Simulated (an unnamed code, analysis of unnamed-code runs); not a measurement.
**Vibrations at H_O in SiO2 (P3_121)**

Aim: the vibrational modes that H_O brings to SiO2 (P3_121) at charge +1. Model: a cell of 72 host atoms with 1 O taken out and 1 H put in, relaxed beforehand.

Program: the unnamed code. Level of theory: plane-wave PAW DFT, r2SCAN; finite-displacement force constants among the atoms nearest to a defect, the others at rest. Results are calculated unless marked as measured.

**1. Set-up**

The cell holds 72 atoms: 24 Si, 47 O and 1 H. Its edges and angles: a = 9.839 Å, b = 9.839 Å, c = 10.832 Å, α = 90.0°, β = 90.0°, γ = 120.0°. It derives from SiO2 (space group P3_121). Nearest the centre at fractional (0.293, 0.428, 0.559): H18 at 0.18 Å, Si28 at 1.68 Å, Si12 at 1.71 Å, O31 at 2.41 Å, O7 at 2.54 Å, O6 at 2.58 Å, O17 at 2.59 Å, O32 at 2.59 Å. The cell carries charge +1.

The cell's shortest repeat is 9.8 Å.

**2. Vibrational modes, charge +1**

Forces under small displacements give the force constants. A mode that lives on the defect needs only the atoms around it, at up to six displacements each.

The 9 atoms nearest to the defect's light atom are displaced in turn, the others stay at rest.

phon.qp1/input.yaml reads:

```yaml
crystal:
  lattice:
    - [9.83930784, 0.0, 0.0]
    - [-4.91965392, 8.52109054, 0.0]
    - [0.0, 0.0, 10.83216049]
  atoms:
    - { symbol: Si, position: [0.23283415239, -0.00102544979, 0.16639916587] }
    - { symbol: Si, position: [-0.00447762667, 0.23973350644, 0.33321247793] }
[... 3 atom lines left out ...]
    - { symbol: O, position: [0.42804596955, 0.30091813293, 0.43977282632] }
    - { symbol: O, position: [0.13119887156, 0.21757146731, 0.40067181586] }
    - { symbol: O, position: [0.07301833466, 0.36824674185, 0.22544501262] }
[... 1 atom line left out ...]
    - { symbol: Si, position: [0.23519509737, -0.00479414559, 0.67190939417] }
    - { symbol: Si, position: [-0.00133778358, 0.22936909313, 0.83520849439] }
    - { symbol: Si, position: [0.26293977967, 0.25393140865, 0.4993947642] }
    - { symbol: O, position: [0.21020995604, 0.13295075944, 0.6102857533] }
    - { symbol: O, position: [0.3677810033, 0.07170473722, 0.77679707111] }
    - { symbol: O, position: [0.42863502164, 0.29348643875, 0.94295810174] }
    - { symbol: O, position: [0.13577281491, 0.2060105454, 0.8929752069] }
    - { symbol: O, position: [0.07412705148, 0.35662380333, 0.72123982438] }
    - { symbol: H, position: [0.29251574239, 0.41335155239, 0.56982774184] }
    - { symbol: Si, position: [0.23612279633, 0.50214744517, 0.16665258963] }
[... 3 atom lines left out ...]
    - { symbol: O, position: [0.36586885719, 0.5737482333, 0.27590817696] }
    - { symbol: O, position: [0.43365008619, 0.80234813104, 0.43566124196] }
    - { symbol: O, position: [0.13541383148, 0.70771029553, 0.38980286672] }
[... 2 atom lines left out ...]
    - { symbol: Si, position: [0.23342892586, 0.49943134424, 0.67377156943] }
[... 1 atom line left out ...]
    - { symbol: Si, position: [0.26901694353, 0.76596126467, 0.49384919324] }
    - { symbol: O, position: [0.2136187526, 0.62033310322, 0.59150145244] }
    - { symbol: O, position: [0.3725287526, 0.56944546319, 0.77087234905] }
[... 5 atom lines left out ...]
    - { symbol: Si, position: [0.49915051787, 0.23586855205, 0.33173976521] }
[... 3 atom lines left out ...]
    - { symbol: O, position: [0.92409263612, 0.29961215066, 0.43955237633] }
[... 1 atom line left out ...]
    - { symbol: O, position: [0.57148162049, 0.36488644003, 0.2238509174] }
[... 2 atom lines left out ...]
    - { symbol: Si, position: [0.50125528348, 0.23620504719, 0.83478507881] }
    - { symbol: Si, position: [0.76182731409, 0.2671853017, 0.50183901947] }
[... 1 atom line left out ...]
    - { symbol: O, position: [0.86377435198, 0.06894064042, 0.77569513699] }
[... 2 atom lines left out ...]
    - { symbol: O, position: [0.56813668871, 0.36723002711, 0.72631143136] }
[... 2 atom lines left out ...]
    - { symbol: Si, position: [0.50407620345, 0.73843853688, 0.32966641304] }
[... 4 atom lines left out ...]
    - { symbol: O, position: [0.63527080141, 0.70832261222, 0.3923472234] }
[... 2 atom lines left out ...]
    - { symbol: Si, position: [0.73182010577, 0.50196852545, 0.66822514652] }
    - { symbol: Si, position: [0.50525278044, 0.73644798696, 0.83294148568] }
    - { symbol: Si, position: [0.76682663981, 0.76756273565, 0.49990204266] }
    - { symbol: O, position: [0.70420358653, 0.6365738341, 0.60837596368] }
[... 3 atom lines left out ...]
    - { symbol: O, position: [0.5716987383, 0.8633977922, 0.72273028642] }
    - { symbol: O, position: [0.79659410474, 0.93136668422, 0.55782316086] }
  host:
    repeats: [2, 2, 2]
    atoms:
      - { symbol: Si, position: [0.46890529, 0.0, 0.33333333] }
      - { symbol: Si, position: [0.0, 0.46890529, 0.66666667] }
      # ... 7 more atoms of the perfect host
total_charge: 1
basis:
  ecutwfc: 500
  xc_grid: 2
hamiltonian:
  xc: r2scan
kpoints:
  mp_grid: { grid: [1, 1, 1] }
scf:
  occupations: { method: fermi_dirac, width: 0.01 }
  max_iter: 100
output: {}
checkpoint:
  read: "../qp1.relax_smeared.run"
  write: "../phon.qp1.run"
  compress: false
  write_wavefunctions: false
  write_every: 100000
phonons:
  supercell: [1, 1, 1]
  displaced_sites: [5, 6, 11, 12, 16, 17, 27, 30, 31]
```

The run is started by

```
dft run input.yaml --threads 4 --pin off --max-ram 14131MiB --backend cpu --events-out ev --progress --plain --runs-dir out
```

Numbers of over 12 decimals in the logs are rounded to 6 here.

Log:

```text
[... repeated set-up lines and file paths are left out, and long positions are rounded to six places ...]
Warning: basis.xc_grid 2: finite-displacement phonons take 5 at the least, and a number is run as typed, so the frequencies can be off [figures from the program's tests cut]
Engine: dft, aarch64-unknown-linux-gnu
Pseudopotentials: kind: paw
Pseudopotential: Si, paw, valence charge 4, recommended cutoff 500 eV (meta_gga), Si.paw
Pseudopotential: O, paw, valence charge 6, recommended cutoff 500 eV (meta_gga), O.paw
Pseudopotential: H, paw, valence charge 1, recommended cutoff 500 eV (meta_gga), H.paw
Functional definition: r2SCAN
  parameter k0 = 0.174
  parameter k1 = 0.065
  parameter a1 = 4.9479
  exchange = r2scan_x(k0 = k0, k1 = k1, a1 = a1)
  correlation = r2scan_c
Crystal: 72 atoms, lattice volume = 908.186 Å³
Basis set: ecut = 500 eV, 23025 PW (Γ), exchange–correlation on 144×144×160 points (8 copies of the dense FFT grid, shifted against one another)
Bands: 261, of which v1, the nominal top of the filled ones, is band 189 counted from 1 (188 counted from 0)
Symmetry: 1 space group operations
k-points: 1
Non-local potential: Si, projectors of the file, l = 0: 2, l = 1: 2, l = 2: 2
Non-local potential: O, projectors of the file, l = 0: 2, l = 1: 2, l = 2: 1
Non-local potential: H, projectors of the file, l = 0: 2, l = 1: 1
PAW form: soft (Blöchl's): semilocal exchange-correlation on the pseudo side does not see the compensation charge
PAW frozen core: Si, regenerated for the run's functional (the file was generated under x = pbe(κ = 0.804, μ = 0.219515), c = pbe(β = 0.066725))
PAW frozen core: O, regenerated for the run's functional (the file was generated under x = pbe(κ = 0.804, μ = 0.219515), c = pbe(β = 0.066725))
PAW one-centre angular grid: Si, 302 points (default); XC on 160 Gauss nodes
PAW one-centre angular grid: O, 302 points (default); XC on 160 Gauss nodes
PAW one-centre angular grid: H, 302 points (default); XC on 160 Gauss nodes
Initial density: read from a saved state, or passed on in memory by an earlier SCF of this step, an earlier step, the calling program or the single point that the run made first
Stability of the state it starts from, as read at its close in the unpolarized treatment: not read negative (Ritz values of 1 − χ₀K, real part plus size of imaginary part, from 0.96 to 1.2, by its mixing steps under no symmetry)
Initial wavefunctions: those read from a saved state, or passed on in memory by an earlier step or the calling program
Functional: x = r2scan, c = r2scan; τ floored in thin density (d = 2e-4 eV/Å³)
iter 1 solved again at ethr=1.00e-12 eV; its pass at ethr=3.10e-3 eV (dr2=2.40e-9 eV) is discarded
SCF iter   1: F=—  HF=-42171.623766 eV  |F-HF|=—  |Δ(HF+E_count)|=         —  Δρ=5.53e-7  dr2=2.37e-9  dr2_τ=1.43e-10  ethr=1.00e-12  ⟨swp⟩=2.0  Hψ=912  notcnv=0
preconditioner: auto → Resta (q_TF=auto, 2.357 Å⁻¹)  ε∞=2.8  [insulator: Δε(μ)=5.271 eV  Ē_g=17.952 eV  σ=0.010 eV  W_gap=1.00  n_scr=212 (ndim 8)  ℏωp=24.0 eV  f_vac=0.114  D(μ)=0.00/eV (n_scr^D=0)  ε∞_Penn≈2.8]
SCF iter   2: F=—  HF=-42171.623766 eV  |F-HF|=—  |Δ(HF+E_count)|=  8.80e-10  Δρ=2.50e-7  dr2=6.32e-10  dr2_τ=1.13e-10  ethr=1.00e-12  ⟨swp⟩=1.0  Hψ=261  notcnv=0
SCF iter   3: F=—  HF=-42171.623766 eV  |F-HF|=—  |Δ(HF+E_count)|=  5.82e-11  Δρ=5.95e-8  dr2=3.04e-11  dr2_τ=8.88e-11  ethr=1.00e-12  ⟨swp⟩=3.0  Hψ=889  notcnv=0
SCF iter   4: F=-42171.623766 eV  HF=-42171.623766 eV  |F-HF|=0.00e0  |Δ(HF+E_count)|=  3.06e-10  Δρ=4.67e-8  dr2=1.42e-11  dr2_τ=6.27e-12  ethr=1.00e-12  ⟨swp⟩=4.0  Hψ=726  notcnv=0
SCF 1 converged in 4 iterations: F = -42171.623766 eV  dr2 = 1.42e-11
[...]
SCF 2 converged in 2 iterations: F = -42171.623766 eV  dr2 = 9.27e-13
[...]
SCF 3 converged in 8 iterations: F = -42171.623713 eV  dr2 = 1.45e-12
[...]
SCF 10 converged in 4 iterations: F = -42171.623631 eV  dr2 = 2.48e-12
[...]
SCF 11 converged in 8 iterations: F = -42171.623750 eV  dr2 = 8.23e-13
[...]
SCF 12 converged in 4 iterations: F = -42171.623742 eV  dr2 = 2.10e-12
[...]
SCF 13 converged in 9 iterations: F = -42171.623682 eV  dr2 = 1.43e-12
[...]
SCF 14 converged in 5 iterations: F = -42171.623681 eV  dr2 = 9.84e-13
[...]
SCF 52 converged in 4 iterations: F = -42171.623624 eV  dr2 = 2.66e-12
[...]
SCF 53 converged in 8 iterations: F = -42171.623740 eV  dr2 = 1.56e-12
[...]
SCF 54 converged in 4 iterations: F = -42171.623730 eV  dr2 = 1.90e-12
[...]
SCF 55 converged in 8 iterations: F = -42171.623681 eV  dr2 = 5.40e-12
[...]
SCF 56 converged in 4 iterations: F = -42171.623703 eV  dr2 = 2.20e-12
SCF converged after 2 iterations
Free energy (F): -42171.623766 eV
Harris-Foulkes:  -42171.623766 eV  (|F-HF|=2.18e-11)
Internal energy: -42171.623766 eV  (E = F + TS)
E sigma→0 (E₀):  -42171.623766 eV
Fermi energy:    4.654020 eV
--- Per-component energies (eV) ---
  E_band       = -1925.866583
  E_kinetic    = 9540.252724
  E_local      = -23428.082577  (includes V_loc(G=0)·N_el)
  E_nonlocal   = 2782.976712
  E_hartree    = 8452.355450
  E_xc         = -4728.309984
  E_vxc        = -6248.966271  (∫ρ·V_xc dr)
  E_paw        = -20042.636743  (= ΣΔE_a)
  E_vpaw       = -1868.844051  (= ΣTr[D̂ρ^β])
  E_aug_tail   = 0.049536  (compensation charges beyond the density's cutoff)
  E_vtau       = 392.036454  (kinetic-family band-sum trace: ∫τ·v_τ [+ j·A + Jᵃ·Aᵃ] dr)
  E_ewald      = -14744.893269
  E_core_change = -3.335615  (= ΣΔE_core)
  E_smearing   = -0.000000  (= −TS)
  E_closure    = 0.000000  (closes the sum)
  E_deformation_potential = 11.810053  (in the stress; not in F)
  Σ components = -42171.623766   (vs F -42171.623766, Δ=0.00e0)
--- Forces (eV/Å), atoms counted from 1 ---
  atom   1  Si    -0.00037606    -0.00234058    -0.00021118
  atom   2  Si     0.00098644    -0.00243404    -0.00088528
  [... 3 atoms left out ...]
  atom   6  O      0.00443481     0.00209159    -0.00444780
  atom   7  O     -0.00418206     0.00154007     0.00011673
  [... 4 atoms left out ...]
  atom  12  Si    -0.00164499     0.00456906     0.00200874
  atom  13  O     -0.00025585    -0.00546172    -0.00199471
  [... 3 atoms left out ...]
  atom  17  O     -0.00096488     0.00060864     0.00009714
  atom  18  H     -0.00044570    -0.00098947     0.00230737
  [... 4 atoms left out ...]
  atom  23  O      0.00183627     0.00071735    -0.00142411
  [... 4 atoms left out ...]
  atom  28  Si     0.00816533    -0.00085999    -0.00149141
  [... 2 atoms left out ...]
  atom  31  O     -0.00382104     0.00093582    -0.00588042
  atom  32  O     -0.00131070     0.00360223     0.00227098
  [... 40 atoms left out ...]
  max |Σ_I F_I| component: 1.34e-3 eV/Å
--- Band table (eV) ---
  k-point 0: bands = ["-18.4373", "-18.2108", "-17.9909", "-17.9371", [... 253 left out ...] "14.7853", "14.8051", "14.8842", "14.9043"]
--- Phonons: 54 displaced members + reference (amplitude 0.0025 Å, Σ member SCF iterations 330) ---
  symmetry images taken by strict's conditions (phonons.symmetry_images: auto; settled by no image being taken that strict refuses)
  force constants formed among 9 of 72 sites (O 5, O 6, Si 11, O 12, O 16, H 17, Si 27, O 30, O 31); the other 63 at rest. The modes move the named sites alone.
  the frequencies, the zero-point energy and the sums are of the block with the acoustic sum rule laid on its rows. Row sums over every site: 3.0e-2 eV/Å² at the most
  transpose residual: 3.0e-4 eV/Å²
  largest component of a force at the reference: 8.2e-3 eV/Å on a named site, 5.1e-3 eV/Å on a site at rest
  frequencies among the named sites at Γ of the cell (cm⁻¹): 194.83 207.35 218.80 223.88 230.86 249.14 262.95 299.81 353.55 358.94 369.82 422.88 425.19 478.04 544.68 569.55 584.32 602.29 853.00 1012.74 1040.38 1101.80 1133.58 1144.30 1172.35 1176.37 1823.25
  unstable modes among the named sites: 0
  frequencies as built, with no sum rule (cm⁻¹): 194.42 207.10 218.99 223.65 230.88 248.94 262.68 299.71 353.45 359.03 369.72 422.94 425.12 477.97 544.75 569.43 584.27 602.41 853.09 1012.63 1040.39 1101.77 1133.60 1144.35 1172.32 1176.32 1822.73
  zero-point energy: 1.057252 eV/cell   skipped modes (ω ≤ 0): 0
  not written: the harmonic force-constant file, the file of eigenvectors (these modes' are written with the force constants), the density of states and the dispersion, which are of every site
```

Wall time 8.4 min (4 threads of Arm Neoverse V1, shared host); peak memory 1.5 GiB; 33 min of CPU time.

The column dr2 measures how far the density is from self-consistency, as an energy; F and HF (Harris–Foulkes) agree once it is small.

Frequencies (cm⁻¹): 195, 207, 219, 224, 231, 249, 263, 300, 354, 359, 370, 423, 425, 478, 545, 570, 584, 602, 853, 1013, 1040, 1102, 1134, 1144, 1172, 1176, 1823.

The highest modes, neighbours within 0.3 cm⁻¹ together, with the atoms that hold the largest share of the mass-weighted motion:

| mode (cm⁻¹) | modes | mostly on | share |
| --- | --- | --- | --- |
| 1823 | 1 | H18 | 0.97 |
| 1176 | 1 | O31 | 0.60 |
| 1172 | 1 | O7 | 0.64 |
| 1144 | 1 | 3 O atoms | 0.67 |
| 1134 | 1 | 4 O atoms | 0.71 |
| 1102 | 1 | 5 O atoms | 0.86 |
| 1040 | 1 | 6 O atoms | 0.77 |
| 1013 | 1 | H18 | 0.75 |
| 853 | 1 | H18 | 0.92 |
| 602 | 1 | 4 O atoms | 0.60 |
| 584 | 1 | 3 O atoms | 0.57 |
| 570 | 1 | Si12 and 3 O | 0.88 |

Displacements in the mode at 1823 cm⁻¹, the longest set to 1:

| atom | x | y | z |
| --- | --- | --- | --- |
| H18 | -0.45 | 0.69 | 0.56 |

The same force constants with one atom's mass changed (harmonic; one of equivalent atoms and modes; a selection: the three modes with most weight on each atom were tried, and rows pass where the shift fits the atom's share). 0.113 u is the muon, whose zero-point motion makes the harmonic value poor.

| atom | mass (u) | new mass (u) | mode (cm⁻¹) | with the new mass (cm⁻¹) | old over new |
| --- | --- | --- | --- | --- | --- |
| H18 | 1.008 | 0.113 | 1823 | 5385 | 0.339 |
| H18 | 1.008 | 2.014 | 1823 | 1318 | 1.384 |
| H18 | 1.008 | 2.014 | 853 | 651 | 1.310 |
| H18 | 1.008 | 3.016 | 1013 | 654 | 1.548 |
| Si28 | 28.085 | 29.974 | 602 | 596 | 1.010 |
| Si12 | 28.085 | 29.974 | 584 | 578 | 1.011 |
| Si12 | 28.085 | 29.974 | 570 | 562 | 1.013 |
| Si28 | 28.085 | 29.974 | 545 | 537 | 1.015 |
| Si12 | 28.085 | 29.974 | 478 | 473 | 1.011 |
| Si28 | 28.085 | 29.974 | 195 | 192 | 1.013 |

**3. Outcome**

```
atoms displaced      : 9
highest modes        : 1823, 1176, 1172, 1144 cm⁻¹
highest mode lies on : H18, share 0.97
```

In words: The highest mode among the displaced atoms lies at 1823 cm⁻¹, with a share of 0.97 on H18. More than 3 % above the host's highest zone-centre mode (1236 cm⁻¹, from a linear-response run of the host's unit cell, which may be at another functional or a lower cutoff, so it is good to some per cent) lie 1823 cm⁻¹ (H18). A mode above the host's spectrum can't spread into the crystal, and holding atoms can only lower the highest mode, so that one is local unless the host has higher modes off the zone centre. In the relaxed cell the nearest neighbours of H18 are Si12 at 1.63 Å, Si28 at 1.68 Å and O13 at 2.50 Å. Deuterium moves the 1823 cm⁻¹ mode to 1318 cm⁻¹, a ratio of 1.384 against √2 = 1.414 for a hydrogen on a fixed wall. These values are harmonic: anharmonicity lowers a free stretch of hydrogen by some per cent, and for hydrogen in a short hydrogen bond or a bridge it is much larger. Limits: harmonic modes at zero temperature, the far atoms held, one cell of 72 atoms sampled at the zone centre, and r2SCAN's own bond lengths, which move frequencies by a few per cent. The run warns that the grid of the exchange–correlation energy is coarse for finite displacements.

[Logs are printed without paths, hosts, clocks, repeated set-up lines and the standing remarks that a program may print on its own settings, such as how far it seeks lower states.]

[Hosts, paths, dates, database ids (printed as entryN), source tags and the programs' standing remarks are cut or masked in the printed files.]

[For some hosts the program warned that the k-mesh of the response run may be too coarse for force constants and the static dielectric constant; such warnings are not shown here.]
